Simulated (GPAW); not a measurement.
**GeBr2 (2H monolayer): changed settings of a GW run in GPAW**

A base run on GeBr2 (2H monolayer), then changed inputs.

Main program and level: GPAW 26.7.0; PBE and many-body steps on it, plane waves.

**1. The starting structure**

The cell holds 3 atoms: 1 Ge and 2 Br. Its edges and angles: a = 3.942 Å, b = 3.942 Å, c = 14.100 Å, α = 90.0°, β = 90.0°, γ = 120.0°. Vacuum lies along c.

Structure file:

```xyz
3
Lattice="3.9419 0.0000 0.0000 -1.9709 3.4138 0.0000 0.0000 0.0000 14.1000" Properties=species:S:1:pos:R:3
Ge    0.0000    2.2758    7.0500
Br    1.9709    1.1379    8.8098
Br    1.9709    1.1379    5.2902
```

The structure was relaxed with PBE. The runs that relaxed it are not among those shown.

**2. Base**

This step: GPAW 26.7.0; G0W0 on PBE, plane waves, PAW.

G0W0 replaces the xc potential by the self-energy, built once from these orbitals. Only a window of levels is corrected, while the sums run over the empty bands that the input names.

File run.py:

```python
import json
import numpy as np
from gpaw.mpi import world
from gpaw.response.g0w0 import G0W0

gw = G0W0('full.gpw',
    filename='gw',
    kpts=[0, 2, 6],
    bands=(7, 11),
    ecut=24,
    nbands=50,
    truncation='2D',
    integrate_gamma='sphere',
    q0_correction=True,
    frequencies={'type': 'nonlinear', 'domega0': 0.15, 'omega2': 15.0},
    eta=0.1,
    nblocksmax=True)
gw.calculate()
res = {mode: {k: v for k, v in r.items() if k != 'sigma_eskwn'}
       for mode, r in gw.all_results.items()}

if world.rank == 0:
    with open('result.json', 'w') as f:
        json.dump(res, f, default=lambda x: x.tolist())
```

Run with:

```console
$ mpirun -n 8 gpaw python run.py
```

Numbers of over 12 decimals in the logs are rounded to 6 here.

The program printed:

```text
Using integrator: PointIntegrator
NonLinearFrequencyDescriptor(from 0.000 to 37.613 eV, 124 points)
Nonperiodic BCs:  [False False  True]
Using integrator: PointIntegrator
NonLinearFrequencyDescriptor(from 0.000 to 37.613 eV, 124 points)
Nonperiodic BCs:  [False False  True]
Applying analytical 2D correction to W:
    Evaluating Gamma point contribution to W on a 15x15x1 grid
  ___  _ _ _
 |   || | | |
 | | || | | |
 |__ ||_____|
 |___|

BZ k-points: Symmetries present (total): 12

  [... matrices ...]
81 k-points: 9 x 9 x 1 Monkhorst-Pack grid
12 k-points in the irreducible part of the Brillouin zone
       k-points in crystal coordinates                weights
   0:     0.00000000    0.00000000    0.00000000          1/81
   1:     0.11111111    0.00000000    0.00000000          6/81
   2:     0.22222222   -0.11111111    0.00000000          6/81
   3:     0.22222222    0.00000000    0.00000000          6/81
   4:     0.33333333   -0.11111111    0.00000000         12/81
   5:     0.33333333    0.00000000    0.00000000          6/81
   6:     0.33333333    0.33333333    0.00000000          2/81
   7:     0.44444444   -0.22222222    0.00000000          6/81
   8:     0.44444444   -0.11111111    0.00000000         12/81
   9:     0.44444444    0.00000000    0.00000000          6/81
          ...
  11:     0.44444444    0.44444444    0.00000000          6/81

Distributing spins, k-points and bands (1 x 3 x 4) over 2 processes
Number of blocks: 4

Quasi particle states:
k-points (IBZ indices): [0, 2, 6]
Band range: (7, 11)
  [... matrices ...]
Computational parameters:
Plane wave cut-off: 24 eV
Number of bands: 50
Coulomb cutoff: 2D
Broadening: 0.1 eV

fxc modes: GW
Kernel: RPA
Using full-frequency real axis integration
Summing all q:

Calculating screened Coulomb potential
2D Coulomb truncation
NonLinearFrequencyDescriptor(from 0.000 to 37.613 eV, 124 points)
Removing empty qpoint cache files...

Calculating chi0 body with:
    Ground state adapter containing:
    Number of spins: 1
    Number of kpoints: 81
    Number of irreducible kpoints: 12
    Number of completely occupied states: 9
    Number of partially occupied states: 9
    Occupied states memory: 3.84521484375 M / cpu

    Linear response parametrization:
    q_c: [0.0, 0.0, 0.0]
    Number of frequency points: 124
    Planewave cutoff: 24.0
    Number of bands: 50
    Number of planewaves: 53
    Broadening (eta): 0.1
    comm.size: 8
    kncomm.size: 2
    blockcomm.size: 4

    Memory estimate of potentially large arrays:
        chi0_wGG: 1.328720 M / cpu
Integrating chi0 body.

Symmetries of q_c:
    Direct symmetries (Uq -> q): 12
    Indirect symmetries (TUq -> q): 12
In total 24 allowed symmetries.

  [... matrices ...]
12 groups of equivalent kpoints. 85.185185% reduction.

Integral kind: spectral function
Integrating chi0 head and wings.

Symmetries of q_c:
    Direct symmetries (Uq -> q): 12
    Indirect symmetries (TUq -> q): 12
In total 24 allowed symmetries.

  [... matrices ...]
12 groups of equivalent kpoints. 85.185185% reduction.

Integral kind: spectral function wings

Calculating chi0 body with:
    Ground state adapter containing:
    Number of spins: 1
    Number of kpoints: 81
    Number of irreducible kpoints: 12
    Number of completely occupied states: 9
    Number of partially occupied states: 9
    Occupied states memory: 3.84521484375 M / cpu

[... the further q-points ...]

Results:
f:      Occupation numbers
eps:     KS-eigenvalues [eV]
vxc:     KS vxc [eV]
exx:     Exact exchange [eV]
sigma:   Self-energies [eV]
dsigma:  Self-energy derivatives
Z:       Renormalization factors
qp:      QP-energies [eV]

k-point 0 (0): (0.000, 0.000, 0.000)                GW
band       f     eps     vxc     exx   sigma  dsigma       Z      qp
                                                                   GW
   7   1.000  -3.362 -16.351 -19.622   2.748  -0.345   0.744  -3.750
   8   1.000  -3.345 -15.283 -17.834   2.085  -0.324   0.755  -3.697
   9   0.000   0.240 -12.128  -8.213  -2.326  -0.255   0.797   1.507
  10   0.000   0.868 -12.809  -8.365  -2.562  -0.282   0.780   2.336

k-point 1 (2): (0.222, -0.111, 0.000)                GW
band       f     eps     vxc     exx   sigma  dsigma       Z      qp
                                                                   GW
   7   1.000  -3.562 -16.052 -19.409   2.773  -0.354   0.739  -3.993
   8   1.000  -2.753 -16.417 -18.854   2.124  -0.314   0.761  -2.991
[...]
k-point 2 (6): (0.333, 0.333, 0.000)                GW
band       f     eps     vxc     exx   sigma  dsigma       Z      qp
                                                                   GW
[...]
8   1.000  -3.037 -15.821 -18.425   2.174  -0.323   0.756  -3.362
   9   0.000  -0.078 -12.533  -8.843  -2.097  -0.281   0.781   1.164
  10   0.000   1.720 -14.069  -9.410  -2.642  -0.311   0.763   3.259
```

The job ended after 33 s (8 MPI ranks of Arm Neoverse V2, shared host; peak memory 3.2 GiB).

Numbers from this step:

* G0W0 gap on the points computed: 4.155 eV
* least direct G0W0 gap on the computed points: 4.526 eV
* Z at the valence top: 0.7613
* Z at the conduction bottom: 0.7807
* starting gap on the mesh: 2.674 eV
* k of the valence top: 0.2222, -0.1111, 0
* k of the conduction bottom: 0.3333, 0.3333, 0

The gap on the mesh goes from 2.67 eV to 4.15 eV, a correction of +1.48 eV.

**3. More bands than the file holds**

run.py: that of step 2 with these lines changed.

```diff
@@ -9,4 +9,4 @@
     bands=(7, 11),
-    ecut=24,
-    nbands=50,
+    ecut=32,
+    nbands=954,
     truncation='2D',
```

Run with:

```console
$ mpirun -n 8 gpaw python run.py
```

The program printed:

```text

--- the script ended with ---
AssertionError: (954, 318)
```

The job ended after 12 s (8 MPI ranks; peak memory 1.4 GiB).

The run stopped with an error after 12 s.

The fault put into this input: more bands than the file holds.

**4. The runs together**

Times are wall times on 8 MPI ranks of Arm Neoverse V2, shared host, good to a factor of about two.

| run | mesh | bands | screening cutoff (eV) | DFT gap (eV) | gap on the mesh (eV) | direct (eV) | time |
| --- | --- | --- | --- | --- | --- | --- | --- |
| base | 9×9×1 | 50 | 24 | 2.674 | 4.155 | 4.526 | 33 s |

**5. Summary of results**

```json
{
  "base": "4.155 eV",
  "known limits": "not at the basis limit; no spin-orbit coupling"
}
```

In words: Bands and cutoff are finite, so the gap is not at the basis limit. The miss can reach some tenths of an eV and take either sign; the mesh is an error of its own. These stock PAW sets were not made for GW; the filled d or f shell of Br and Ge lies in the frozen core, which bears on start and correction. In the G0W0 run levels were corrected at 3 k points alone, so a gap called «on the mesh» is the least over those, and an edge elsewhere would be missed. Mesh or cutoff lie under what a gap needs, so these runs test behaviour and cost; their gaps are not to be quoted. The many-body steps are scalar-relativistic: spin-orbit coupling is not in them.

[Paths, hosts, dates, memory and timing lines, banners, echoed tables and standing remarks are left out of the program output.]

[Logs are printed without paths, hosts, clocks, repeated set-up lines and the standing remarks that a program may print on its own settings, such as how far it seeks lower states.]

[Runs of the session that timed out or met a known fault of the program may be left out.]

[Hosts, paths, dates, database ids (printed as entryN), source tags and the programs' standing remarks are cut or masked in the printed files.]
